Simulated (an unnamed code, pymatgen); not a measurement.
## What does B4MoPt2 look like in a diffractometer?

Space group Immm (no. 71), a = 3.1850 Å, b = 3.3430 Å, c = 12.9458 Å.

```csv
site,atom,x,y,z
4i,Pt,0,0,0.8114
2b,Mo,1/2,0,0
4j,B,1/2,0,0.5673
4i,B,0,0,0.6359
```

The structure is made up (other elements in a known structure type) and was relaxed with DFT (r2SCAN) in that symmetry; it need not be stable.

Q: Which lines appear with neutrons of λ = 1 Å (absorption by B left out) between 2° and 45°, and how strong are they (lines of intensity 1 or more; no thermal factor)?

```
2θ (°)   d (Å)      I  hkl
17.774  3.2365    1.2  004
18.607  3.0928    1.2  101
21.812  2.6427    2.3  013
22.503  2.5626   12.4  103
25.046  2.3060   10.4  110
26.615  2.1722  100.0  112
26.798  2.1576    6.9  006
28.276  2.0470   64.0  015
28.821  2.0091    5.5  105
30.881  1.8780   20.6  114
34.812  1.6715   40.0  020
35.996  1.6182    3.2  008
36.436  1.5993   41.6  107
36.597  1.5925   36.5  200
37.006  1.5755   23.9  116
41.850  1.4000    7.8  123
43.008  1.3640    1.3  213
44.354  1.3246    2.0  118
44.469  1.3214    5.4  026
44.471  1.3213    1.1  019
44.842  1.3109   12.2  109
```

The strongest lines are 112 at 26.61°, 015 at 28.28° and 107 at 36.44°. These are simulated lines (pymatgen; kinematic powder neutron diffraction, constant wavelength, bound coherent scattering lengths of natural elements, Lorentz factor 1/(sin² θ cos θ), nuclear scattering alone).

Intensity goes as |F|² × multiplicity × Lorentz factor, with F = Σ b exp(−B s²) × Σ exp 2πi(hx + ky + lz) over the elements, s = sin θ/λ (b in fm):

| hkl | s (Å⁻¹) | Pt: b·T × phase sum | Mo: b·T × phase sum | B: b·T × phase sum | abs F | m | L | I |
| --- | --- | --- | --- | --- | --- | --- | --- | --- |
| 112 | 0.230 | 9.60 × (-2.87) | 6.71 × (-2.00) | 5.30 × (-3.20) | 57.9 | 8 | 19.4 | 100.0 |
| 107 | 0.313 | 9.60 × (-1.70) | 6.71 × (-2.00) | 5.30 × (-7.75) | 70.8 | 4 | 10.8 | 41.6 |
| 013 | 0.189 | 9.60 × (-3.66) | 6.71 × (2.00) | 5.30 × (2.16) | 10.3 | 4 | 28.4 | 2.3 |

For 112, |F| is 61 % of what all atoms in phase would give; for 013 it is 11 %.

Run times and hardware (B4MoPt2), all on 4 threads of Arm Neoverse V2, shared host:

| program | run | level | atoms | k-mesh | cutoff | wall time |
| --- | --- | --- | --- | --- | --- | --- |
| pymatgen | neutron powder pattern | – | – | – | – | 1.1 s |
| unnamed code | cell relaxation | r2SCAN | 7 | 12×12×12 | 500 eV | 2.2 min |

[Logs are printed without paths, hosts, clocks, repeated set-up lines and the standing remarks that a program may print on its own settings, such as how far it seeks lower states.]

[A formula made up here can match a known compound.]
